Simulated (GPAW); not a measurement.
GaN (wurtzite (GaN)1-x(InN)x, x = 0, P6_3mc), N K edge of atom 2, with 4 Ga at 1.95 Å (tetrahedral). Method: GPAW, LDA, excited-electron core hole (neutral cell), 16-atom cell with 5.2 Å between holes, 4×4×4 k points, dipole transitions, Gaussian full width 0.9 eV up to 4 eV, rising linearly to 3.5 eV at 25 eV.

```xyz
16
Lattice="6.3780 0.0000 0.0000 0.0000 5.5235 0.0000 0.0000 0.0000 5.1850" Properties=species:S:1:pos:R:3 pbc="T T T"
Ga    0.0000    0.0000    0.0009
N     0.0000    1.8411    0.6412
Ga    0.0000    1.8411    2.5934
N     0.0000    0.0000    3.2343
Ga    1.5945    2.7618    0.0009
N     1.5946    4.6029    0.6412
Ga    1.5945    4.6029    2.5934
N     1.5946    2.7618    3.2343
Ga    3.1890    0.0000    0.0009
N     3.1890    1.8411    0.6412
Ga    3.1890    1.8412    2.5934
N     3.1890    0.0000    3.2343
Ga    4.7835    2.7618    0.0009
N     4.7834    4.6029    0.6412
Ga    4.7835    4.6029    2.5934
N     4.7834    2.7618    3.2343
```

Energy from the bottom of the conduction band, which holds the excited electron; a common scale on which the isotropic spectrum has a mean of 1 over the first 20 eV.

```
E (eV)  curve 1  curve 2
  -2.0     0.00     0.00
  -1.5     0.00     0.00
  -1.0     0.00     0.00
  -0.5     0.00     0.00
   0.0     0.00     0.00
   0.5     0.03     0.01
   1.0     0.09     0.05
   1.5     0.19     0.16
   2.0     0.45     0.37
   2.5     1.07     1.06
   3.0     1.71     2.16
   3.5     2.10     2.62
   4.0     2.37     2.75
   4.5     2.66     2.36
   5.0     3.50     2.50
   5.5     3.45     2.52
   6.0     2.49     2.17
   6.5     1.67     1.84
   7.0     1.19     1.78
   7.5     1.11     1.98
   8.0     1.06     1.80
   8.5     0.89     1.22
   9.0     0.80     0.76
   9.5     0.86     0.54
  10.0     0.99     0.45
  10.5     1.07     0.43
  11.0     1.05     0.45
  11.5     0.93     0.50
  12.0     0.73     0.57
  12.5     0.53     0.63
  13.0     0.39     0.63
  13.5     0.30     0.57
  14.0     0.25     0.50
  14.5     0.25     0.47
  15.0     0.29     0.47
  15.5     0.35     0.49
  16.0     0.40     0.52
  16.5     0.44     0.55
  17.0     0.46     0.59
  17.5     0.49     0.64
  18.0     0.54     0.69
  18.5     0.61     0.73
  19.0     0.69     0.75
  19.5     0.77     0.74
  20.0     0.84     0.73
  20.5     0.92     0.73
  21.0     0.99     0.77
  21.5     1.04     0.83
  22.0     1.06     0.89
  22.5     1.03     0.94
  23.0     0.96     0.96
  23.5     0.86     0.94
  24.0     0.76     0.90
  24.5     0.69     0.85
```

**Question.** The curves are for the electric vector along different Cartesian axes of the cell as given, averaged over the symmetry-equivalent atoms. Which is which?

Curve 1: along x (⊥ c) (the other in-plane axis gives the same curve within 3 %), main maxima 5.2 eV (3.66), 10.7 eV (1.07) and 21.9 eV (1.06). Curve 2: along z (c), main maxima 3.9 eV (2.78), 5.3 eV (2.59) and 7.6 eV (1.99). A K edge sees empty p states on the absorber. Each direction probes the empty orbitals that point along it. The holes are only 5.2 Å apart, so the shape is probably not converged with cell size; no larger cell was run here. The mesh is coarse (0.30 Å⁻¹ between points), so small maxima may be mesh ripples.

What the underlying runs cost (GPAW, LDA, GaN, 16 atoms, cutoff 500 eV), all on 4 MPI ranks of Arm Neoverse V1, shared host:

| run | k-mesh | spectrum's k-mesh | empty bands | core hole | wall time |
| --- | --- | --- | --- | --- | --- |
| SCF | 4×5×5 | – | – | – | 61 s |
| core-level spectrum | 3×3×3 | 4×4×4 | 95 | XCH | 1.9 min |

[Banner, clock and machine lines of the logs are left out without a mark of their own.]

[Logs are printed without paths, hosts, clocks, repeated set-up lines and the standing remarks that a program may print on its own settings, such as how far it seeks lower states.]

[Hosts, paths, dates, database ids (printed as entryN), source tags and the programs' standing remarks are cut or masked in the printed files.]

[Lists of maxima count a maximum above −3 eV only where it reaches 4 % of the highest in the window and stands out from its surroundings by 2 % of it (1.5 % where it reaches 55 %); shoulders and weaker maxima are passed over, and of the rest the first, up to two pre-edge ones and the few strongest are named.]
